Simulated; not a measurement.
**Straining TiO2 (Anatase): density functionals against G0W0**

Does the cheap functional get the change of gap under strain right for TiO2 (Anatase)?

Program: an electronic-structure code. Level of theory: a semilocal functional, HSE06 and G0W0, plane waves, PAW. Results are calculated unless marked as measured.

Report form: the programs' logs are mostly left out.

## Step 1: The starting structure

It takes space group I4_1/amd (No. 141, tetragonal). Conventional cell: a = 3.784 Å, b = 3.784 Å, c = 9.515 Å, α = 90.00°, β = 90.00°, γ = 90.00°. Nearest to Ti lie 6 O at 1.93 to 1.99 Å. Nearest to O lie 3 Ti at 1.93 to 1.99 Å. Farther neighbours and most contacts between anions are not listed.

The cell is from the Crystallography Open Database; the positions were relaxed with PBE. The default PAW set here is soft_2. Its files were made with PBE.

## Step 2: Unstrained: PBE

This step: DFT, PBE, plane waves, PAW.

Contents of input.yaml:

```yaml
crystal:
  lattice:
    - [-1.8921, 1.8921, 4.7573]
    - [1.8921, -1.8921, 4.7573]
    - [1.8921, 1.8921, -4.7573]
  atoms:
    - { symbol: Ti, position: [0.0, 0.0, 0.0] }
    - { symbol: Ti, position: [0.75, 0.25, 0.5] }
    - { symbol: O, position: [0.2087892117, 0.2087892117, 0.0] }
    - { symbol: O, position: [0.9587892117, 0.4587892117, 0.5] }
    - { symbol: O, position: [0.5412107883, 0.0412107883, 0.5] }
    - { symbol: O, position: [0.7912107883, 0.7912107883, 0.0] }
kpoints:
  mp_grid: { grid: [8, 8, 8] }
  band_path:
    path:
      - [0.0, 0.0, 0.0]
      - [0.0, 0.0, 0.5]
      - [0.25, 0.25, 0.25]
      - [0.0, 0.5, 0.0]
      - [0.5, 0.5, -0.5]
      - [0.28954641, 0.71045359, -0.28954641]
      - [-0.28954641, 0.28954641, 0.28954641]
      - [-0.07909283, 0.07909283, 0.5]
      - [0.0, 0.0, 0.45]
      - [0.25, 0.25, -0.25]
    npoints: 1
hamiltonian:
  xc: pbe
scf:
  occupations: { method: fermi_dirac, width: 0.02 }
  n_extra_bands: 6
output:
  eigenvalues: true
```

Started as:

```
dft run input.yaml --threads 3 --pin off --max-ram 92160MiB --backend cuda --events-out ev --progress --plain --runs-dir out --devices 1 --max-vram 13GiB  # rebuilt from the run's record
```

Wall time 6.5 s (1 × NVIDIA H100 80GB HBM3 (shared by 6 runs) with 3 threads of AMD EPYC 7R13 (Zen 3), shared host); peak memory 0.94 GiB; 7 s of CPU time.

This step gave:

* gap: 2.097 eV
* valence top at: k = (0.000, 0.000, 0.450)
* conduction bottom at: Γ
* least direct gap: 2.459 eV

The gap is indirect, with the least direct gap 0.36 eV higher.

## Step 3: Unstrained: G0W0

Now the one-shot GW correction: screening in the RPA, then the self-energy of the levels asked for.

This step: G0W0 on PBE, plane waves, PAW.

input.yaml, the sections that differ from step 2:

```yaml
kpoints:
  mp_grid: { grid: [6, 6, 6] }
scf:
  occupations: { method: fixed }
gw:
  n_empty_bands: 256
  ecut_chi: 140
  qp_bands: [v2, c2]
  qp_kpoints: band_edges
  screening: { model: contour_deformation }
# crystal, hamiltonian: as in step 2
# output: removed
```

Elapsed: 56 s, on 1 × NVIDIA H100 80GB HBM3 (shared by 6 runs) with 3 threads; peak memory 1.6 GiB.

This step gave:

```yaml
bands_summed: 280
rpa_eps_infinity_on_this_mesh_eigenvalues: 6.013, 6.609, 6.609
plane_waves_in_the_screening_matrix: 269
q_points_in_the_mesh: 216
g0w0_gap_on_the_mesh: 3.584 eV
k_of_the_valence_top: 0, 0, -0.5
k_of_the_conduction_bottom: 0, 0, 0
starting_gap_on_the_mesh: 2.141 eV
z_at_the_valence_top: 0.7080
z_at_the_conduction_bottom: 0.7305
least_direct_g0w0_gap_on_the_computed_points: 3.941 eV
```

The gap on the mesh goes from 2.14 eV to 3.58 eV, a correction of +1.44 eV. Between the two edge states, bare exchange in place of the xc potential would open the gap by 12.58 eV, and correlation takes back 11.14 eV. The start differs from the 2.10 eV found before because this mesh misses an edge.

## Step 4: Unstrained: HSE06

The screened hybrid is the usual rung above semilocal functionals: a quarter of exact exchange, cut off beyond a few ångström.

This step: DFT, HSE06, plane waves, PAW.

Edit input.yaml of step 3 so:

```diff
@@ -14,11 +14,21 @@
   mp_grid: { grid: [6, 6, 6] }
+  band_path:
+    path:
+      - [0.0, 0.0, 0.0]
+      - [0.0, 0.0, 0.5]
+      - [0.25, 0.25, 0.25]
+      - [0.0, 0.5, 0.0]
+      - [0.5, 0.5, -0.5]
+      - [0.28954641, 0.71045359, -0.28954641]
+      - [-0.28954641, 0.28954641, 0.28954641]
+      - [-0.07909283, 0.07909283, 0.5]
+      - [0.0, 0.0, 0.45]
+      - [0.25, 0.25, -0.25]
+    npoints: 1
 hamiltonian:
-  xc: pbe
+  xc: hse06
 scf:
   occupations: { method: fixed }
-gw:
-  n_empty_bands: 256
-  ecut_chi: 140
-  qp_bands: [v2, c2]
-  qp_kpoints: band_edges
-  screening: { model: contour_deformation }
+  n_extra_bands: 6
+output:
+  eigenvalues: true
```

Run time: 33 s. Hardware: 1 × NVIDIA H100 80GB HBM3 (shared by 6 runs) with 3 threads; peak memory 1.8 GiB; 67 s of CPU time.

Numbers from this step:

| Property | Result |
| --- | --- |
| gap | 3.584 eV |
| valence top at | k = (0.000, 0.000, 0.450) |
| conduction bottom at | Γ |
| least direct gap | 3.975 eV |
| exact-exchange fraction | 0.25 |

The gap stands +1.49 eV against PBE.

## Step 5: Hydrostatic +4.0 %: PBE

This step: DFT, PBE, plane waves, PAW.

The cell differs from the one that the last finished run ended in (a 5.458 → 5.677 Å, b 5.458 → 5.677 Å, c 5.458 → 5.677 Å).

Contents of input.yaml:

```yaml
crystal:
  lattice:
    - [-1.967784, 1.967784, 4.947592]
    - [1.967784, -1.967784, 4.947592]
    - [1.967784, 1.967784, -4.947592]
  atoms:
    - { symbol: Ti, position: [0.0, 0.0, 0.0] }
    - { symbol: Ti, position: [0.75, 0.25, 0.5] }
    - { symbol: O, position: [0.2037256247, 0.2037256247, 0.0] }
    - { symbol: O, position: [0.9537256247, 0.4537256247, 0.5] }
    - { symbol: O, position: [0.5462743753, 0.0462743753, 0.5] }
    - { symbol: O, position: [0.7962743753, 0.7962743753, 0.0] }
kpoints:
  mp_grid: { grid: [8, 8, 8] }
  band_path:
    path:
      - [0.0, 0.0, 0.0]
      - [0.0, 0.0, 0.5]
      - [0.25, 0.25, 0.25]
      - [0.0, 0.5, 0.0]
      - [0.5, 0.5, -0.5]
      - [0.28954641, 0.71045359, -0.28954641]
      - [-0.28954641, 0.28954641, 0.28954641]
      - [-0.07909283, 0.07909283, 0.5]
      - [0.0, 0.0, 0.45]
      - [0.25, 0.25, -0.25]
    npoints: 1
hamiltonian:
  xc: pbe
scf:
  occupations: { method: fermi_dirac, width: 0.02 }
  n_extra_bands: 6
output:
  eigenvalues: true
```

The job ended after 5.1 s (1 × NVIDIA H100 80GB HBM3 (shared by 6 runs) with 3 threads; peak memory 0.94 GiB).

This step gave:

```yaml
gap: 1.996 eV
valence_top_at: k = (0.000, 0.000, 0.450)
conduction_bottom_at: Γ
least_direct_gap: 2.191 eV
```

The gap is indirect, with the least direct gap 0.19 eV higher.

## Step 6: Hydrostatic +4.0 %: G0W0

This step: G0W0 on PBE, plane waves, PAW.

input.yaml, the sections that differ from step 5:

```yaml
kpoints:
  mp_grid: { grid: [6, 6, 6] }
scf:
  occupations: { method: fixed }
gw:
  n_empty_bands: 256
  ecut_chi: 140
  qp_bands: [v2, c2]
  qp_kpoints: band_edges
  screening: { model: contour_deformation }
# crystal, hamiltonian: as in step 5
# output: removed
```

The job ended after 93 s (1 × NVIDIA H100 80GB HBM3 (shared by 6 runs) with 3 threads; peak memory 1.8 GiB; 2.8 min of CPU time).

Numbers from this step:

| Quantity | Value |
| --- | --- |
| bands summed | 280 |
| RPA ε∞ on this mesh (eigenvalues) | 6.424, 6.668, 6.668 |
| plane waves in the screening matrix | 293 |
| G0W0 gap on the mesh | 3.332 eV |
| k of the valence top | -0.5, -0.5, -0.5 |
| k of the conduction bottom | 0, 0, 0 |
| starting gap on the mesh | 2.019 eV |
| least direct G0W0 gap on the computed points | 3.534 eV |

The gap on the mesh goes from 2.02 eV to 3.33 eV, a correction of +1.31 eV. Between the two edge states, bare exchange in place of the xc potential would open the gap by 12.58 eV, and correlation takes back 11.27 eV. The start differs from the 2.00 eV found before because this mesh misses an edge.

## Step 7: Hydrostatic +4.0 %: HSE06

This step: DFT, HSE06, plane waves, PAW.

Edit input.yaml of step 6 so:

```diff
@@ -14,11 +14,25 @@
   mp_grid: { grid: [6, 6, 6] }
+  band_path:
+    path:
+      - [0.0, 0.0, 0.0]
+      - [0.0, 0.0, 0.5]
+      - [0.25, 0.25, 0.25]
+      - [0.0, 0.5, 0.0]
+      - [0.5, 0.5, -0.5]
+      - [0.28954641, 0.71045359, -0.28954641]
+      - [-0.28954641, 0.28954641, 0.28954641]
+      - [-0.07909283, 0.07909283, 0.5]
+      - [0.0, 0.0, 0.45]
+      - [0.25, 0.25, -0.25]
+    npoints: 1
 hamiltonian:
-  xc: pbe
+  xc: hse06
 scf:
   occupations: { method: fixed }
-gw:
-  n_empty_bands: 256
-  ecut_chi: 140
-  qp_bands: [v2, c2]
-  qp_kpoints: band_edges
-  screening: { model: contour_deformation }
+  n_extra_bands: 6
+output:
+  eigenvalues: true
+  write_density: true
+  write_potential: true
+  elf: true
+  volumetric_format: npy
```

The job ended after 39 s (1 × NVIDIA H100 80GB HBM3 (shared by 6 runs) with 3 threads; peak memory 1.8 GiB).

This step gave:

* gap: 3.438 eV
* valence top at: k = (0.000, 0.000, 0.450)
* conduction bottom at: Γ
* least direct gap: 3.640 eV

The gap stands +1.44 eV against PBE.

## Step 8: Hydrostatic +1.0 %: PBE

This step: DFT, PBE, plane waves, PAW.

The cell differs from the one that the last finished run ended in (a 5.677 → 5.513 Å, b 5.677 → 5.513 Å, c 5.677 → 5.513 Å).

Contents of input.yaml:

```yaml
crystal:
  lattice:
    - [-1.911021, 1.911021, 4.804873]
    - [1.911021, -1.911021, 4.804873]
    - [1.911021, 1.911021, -4.804873]
  atoms:
    - { symbol: Ti, position: [0.0, 0.0, 0.0] }
    - { symbol: Ti, position: [0.75, 0.25, 0.5] }
    - { symbol: O, position: [0.2075724692, 0.2075724692, 0.0] }
    - { symbol: O, position: [0.9575724692, 0.4575724692, 0.5] }
    - { symbol: O, position: [0.5424275308, 0.0424275308, 0.5] }
    - { symbol: O, position: [0.7924275308, 0.7924275308, 0.0] }
kpoints:
  mp_grid: { grid: [8, 8, 8] }
  band_path:
    path:
      - [0.0, 0.0, 0.0]
      - [0.0, 0.0, 0.5]
      - [0.25, 0.25, 0.25]
      - [0.0, 0.5, 0.0]
      - [0.5, 0.5, -0.5]
      - [0.28954641, 0.71045359, -0.28954641]
      - [-0.28954641, 0.28954641, 0.28954641]
      - [-0.07909283, 0.07909283, 0.5]
      - [0.0, 0.0, 0.45]
      - [0.25, 0.25, -0.25]
    npoints: 1
hamiltonian:
  xc: pbe
scf:
  occupations: { method: fermi_dirac, width: 0.02 }
  n_extra_bands: 6
output:
  eigenvalues: true
```

Elapsed: 4.3 s, on 1 × NVIDIA H100 80GB HBM3 (shared by 6 runs) with 3 threads; peak memory 0.92 GiB; 4.5 s of CPU time.

Numbers from this step:

```yaml
gap: 2.071 eV
valence_top_at: k = (0.000, 0.000, 0.450)
conduction_bottom_at: Γ
least_direct_gap: 2.395 eV
```

The gap is indirect, with the least direct gap 0.32 eV higher.

## Step 9: Hydrostatic +1.0 %: G0W0

This step: G0W0 on PBE, plane waves, PAW.

input.yaml, the sections that differ from step 8:

```yaml
kpoints:
  mp_grid: { grid: [6, 6, 6] }
scf:
  occupations: { method: fixed }
gw:
  n_empty_bands: 256
  ecut_chi: 140
  qp_bands: [v2, c2]
  qp_kpoints: band_edges
  screening: { model: contour_deformation }
# crystal, hamiltonian: as in step 8
# output: removed
```

It took 48 s on 1 × NVIDIA H100 80GB HBM3 (shared by 6 runs) with 3 threads; peak memory 1.7 GiB; 90 s of CPU time.

Numbers from this step:

```
bands summed                                 : 280
RPA ε∞ on this mesh (eigenvalues)            : 6.116, 6.620, 6.620
plane waves in the screening matrix          : 269
G0W0 gap on the mesh                         : 3.530 eV
k of the valence top                         : 0, 0, -0.5
k of the conduction bottom                   : 0, 0, 0
starting gap on the mesh                     : 2.118 eV
least direct G0W0 gap on the computed points : 3.843 eV
```

The gap on the mesh goes from 2.12 eV to 3.53 eV, a correction of +1.41 eV. Between the two edge states, bare exchange in place of the xc potential would open the gap by 12.60 eV, and correlation takes back 11.19 eV. The start differs from the 2.07 eV found before because this mesh misses an edge.

## Step 10: Hydrostatic +1.0 %: HSE06

This step: DFT, HSE06, plane waves, PAW.

Edit input.yaml of step 9 so:

```diff
@@ -14,11 +14,21 @@
   mp_grid: { grid: [6, 6, 6] }
+  band_path:
+    path:
+      - [0.0, 0.0, 0.0]
+      - [0.0, 0.0, 0.5]
+      - [0.25, 0.25, 0.25]
+      - [0.0, 0.5, 0.0]
+      - [0.5, 0.5, -0.5]
+      - [0.28954641, 0.71045359, -0.28954641]
+      - [-0.28954641, 0.28954641, 0.28954641]
+      - [-0.07909283, 0.07909283, 0.5]
+      - [0.0, 0.0, 0.45]
+      - [0.25, 0.25, -0.25]
+    npoints: 1
 hamiltonian:
-  xc: pbe
+  xc: hse06
 scf:
   occupations: { method: fixed }
-gw:
-  n_empty_bands: 256
-  ecut_chi: 140
-  qp_bands: [v2, c2]
-  qp_kpoints: band_edges
-  screening: { model: contour_deformation }
+  n_extra_bands: 6
+output:
+  eigenvalues: true
```

Run time: 34 s. Hardware: 1 × NVIDIA H100 80GB HBM3 (shared by 6 runs) with 3 threads; peak memory 1.8 GiB; 69 s of CPU time.

This step gave:

```yaml
gap: 3.547 eV
valence_top_at: k = (0.000, 0.000, 0.450)
conduction_bottom_at: Γ
least_direct_gap: 3.893 eV
```

The gap stands +1.48 eV against PBE.

## Step 11: Uniaxial along z -1.5 %: PBE

This step: DFT, PBE, plane waves, PAW.

The cell differs from the one that the last finished run ended in (a 5.513 → 5.396 Å, b 5.513 → 5.396 Å, c 5.513 → 5.396 Å, α 139.4 → 138.9°, β 139.4 → 138.9°, γ 58.7 → 59.5°).

Contents of input.yaml:

```yaml
crystal:
  lattice:
    - [-1.8921, 1.8921, 4.6859405]
    - [1.8921, -1.8921, 4.6859405]
    - [1.8921, 1.8921, -4.6859405]
  atoms:
    - { symbol: Ti, position: [0.0, 0.0, 0.0] }
    - { symbol: Ti, position: [0.75, 0.25, 0.5] }
    - { symbol: O, position: [0.2107238744, 0.2107238744, 0.0] }
    - { symbol: O, position: [0.9607238744, 0.4607238744, 0.5] }
    - { symbol: O, position: [0.5392761256, 0.0392761256, 0.5] }
    - { symbol: O, position: [0.7892761256, 0.7892761256, 0.0] }
kpoints:
  mp_grid: { grid: [8, 8, 8] }
  band_path:
    path:
      - [0.0, 0.0, 0.0]
      - [0.0, 0.0, 0.5]
      - [0.25, 0.25, 0.25]
      - [0.0, 0.5, 0.0]
      - [0.5, 0.5, -0.5]
      - [0.28954641, 0.71045359, -0.28954641]
      - [-0.28954641, 0.28954641, 0.28954641]
      - [-0.07909283, 0.07909283, 0.5]
      - [0.0, 0.0, 0.45]
      - [0.25, 0.25, -0.25]
    npoints: 1
hamiltonian:
  xc: pbe
scf:
  occupations: { method: fermi_dirac, width: 0.02 }
  n_extra_bands: 6
output:
  eigenvalues: true
```

Wall time 6.5 s (1 × NVIDIA H100 80GB HBM3 (shared by 6 runs) with 3 threads); peak memory 0.93 GiB; 3.9 s of CPU time.

Numbers from this step:

```yaml
gap: 2.052 eV
valence_top_at: k = (0.000, 0.000, 0.450)
conduction_bottom_at: Γ
least_direct_gap: 2.460 eV
```

The gap is indirect, with the least direct gap 0.41 eV higher.

## Step 12: Uniaxial along z -1.5 %: G0W0

This step: G0W0 on PBE, plane waves, PAW.

input.yaml, the sections that differ from step 11:

```yaml
kpoints:
  mp_grid: { grid: [6, 6, 6] }
scf:
  occupations: { method: fixed }
gw:
  n_empty_bands: 256
  ecut_chi: 140
  qp_bands: [v2, c2]
  qp_kpoints: band_edges
  screening: { model: contour_deformation }
# crystal, hamiltonian: as in step 11
# output: removed
```

Elapsed: 60 s, on 1 × NVIDIA H100 80GB HBM3 (shared by 6 runs) with 3 threads; peak memory 1.6 GiB.

This step gave:

```
bands summed                                 : 280
RPA ε∞ on this mesh (eigenvalues)            : 5.998, 6.626, 6.626
plane waves in the screening matrix          : 269
G0W0 gap on the mesh                         : 3.534 eV
k of the valence top                         : 0, 0, -0.5
k of the conduction bottom                   : 0, 0, 0
starting gap on the mesh                     : 2.090 eV
least direct G0W0 gap on the computed points : 3.950 eV
```

The gap on the mesh goes from 2.09 eV to 3.53 eV, a correction of +1.44 eV. Between the two edge states, bare exchange in place of the xc potential would open the gap by 12.55 eV, and correlation takes back 11.10 eV. The start differs from the 2.05 eV found before because this mesh misses an edge.

## Step 13: Uniaxial along z -1.5 %: HSE06

This step: DFT, HSE06, plane waves, PAW.

Edit input.yaml of step 12 so:

```diff
@@ -14,11 +14,21 @@
   mp_grid: { grid: [6, 6, 6] }
+  band_path:
+    path:
+      - [0.0, 0.0, 0.0]
+      - [0.0, 0.0, 0.5]
+      - [0.25, 0.25, 0.25]
+      - [0.0, 0.5, 0.0]
+      - [0.5, 0.5, -0.5]
+      - [0.28954641, 0.71045359, -0.28954641]
+      - [-0.28954641, 0.28954641, 0.28954641]
+      - [-0.07909283, 0.07909283, 0.5]
+      - [0.0, 0.0, 0.45]
+      - [0.25, 0.25, -0.25]
+    npoints: 1
 hamiltonian:
-  xc: pbe
+  xc: hse06
 scf:
   occupations: { method: fixed }
-gw:
-  n_empty_bands: 256
-  ecut_chi: 140
-  qp_bands: [v2, c2]
-  qp_kpoints: band_edges
-  screening: { model: contour_deformation }
+  n_extra_bands: 6
+output:
+  eigenvalues: true
```

Run time: 36 s. Hardware: 1 × NVIDIA H100 80GB HBM3 (shared by 6 runs) with 3 threads; peak memory 1.8 GiB; 74 s of CPU time.

Numbers from this step:

```yaml
gap: 3.540 eV
valence_top_at: k = (0.000, 0.000, 0.450)
conduction_bottom_at: Γ
least_direct_gap: 3.982 eV
```

The gap stands +1.49 eV against PBE.

## Step 14: Biaxial in xy +0.5 %: PBE

This step: DFT, PBE, plane waves, PAW.

Contents of input.yaml:

```yaml
crystal:
  lattice:
    - [-1.9015605, 1.9015605, 4.7573]
    - [1.9015605, -1.9015605, 4.7573]
    - [1.9015605, 1.9015605, -4.7573]
  atoms:
    - { symbol: Ti, position: [0.0, 0.0, 0.0] }
    - { symbol: Ti, position: [0.75, 0.25, 0.5] }
    - { symbol: O, position: [0.2087892117, 0.2087892117, 0.0] }
    - { symbol: O, position: [0.9587892117, 0.4587892117, 0.5] }
    - { symbol: O, position: [0.5412107883, 0.0412107883, 0.5] }
    - { symbol: O, position: [0.7912107883, 0.7912107883, 0.0] }
kpoints:
  mp_grid: { grid: [8, 8, 8] }
  band_path:
    path:
      - [0.0, 0.0, 0.0]
      - [0.0, 0.0, 0.5]
      - [0.25, 0.25, 0.25]
      - [0.0, 0.5, 0.0]
      - [0.5, 0.5, -0.5]
      - [0.28954641, 0.71045359, -0.28954641]
      - [-0.28954641, 0.28954641, 0.28954641]
      - [-0.07909283, 0.07909283, 0.5]
      - [0.0, 0.0, 0.45]
      - [0.25, 0.25, -0.25]
    npoints: 1
hamiltonian:
  xc: pbe
scf:
  occupations: { method: fermi_dirac, width: 0.02 }
  n_extra_bands: 6
output:
  eigenvalues: true
```

It took 3.5 s on 1 × NVIDIA H100 80GB HBM3 (shared by 6 runs) with 3 threads; peak memory 0.95 GiB; 4.3 s of CPU time.

Numbers from this step:

```yaml
gap: 2.071 eV
valence_top_at: k = (0.000, 0.000, 0.450)
conduction_bottom_at: Γ
least_direct_gap: 2.428 eV
```

The gap is indirect, with the least direct gap 0.36 eV higher.

[end of part 1 of 2]

[Paths, hosts, dates, memory and timing lines, banners, echoed tables and standing remarks are left out of the program output.]

[Logs are printed without paths, hosts, clocks, repeated set-up lines and the standing remarks that a program may print on its own settings, such as how far it seeks lower states.]

[Runs of the session that timed out or met a known fault of the program may be left out.]

[Cells called generated may have been cut or substituted from an entry of the Crystallography Open Database or the Materials Project.]

[Hosts, paths, dates, database ids (printed as entryN), source tags and the programs' standing remarks are cut or masked in the printed files.]
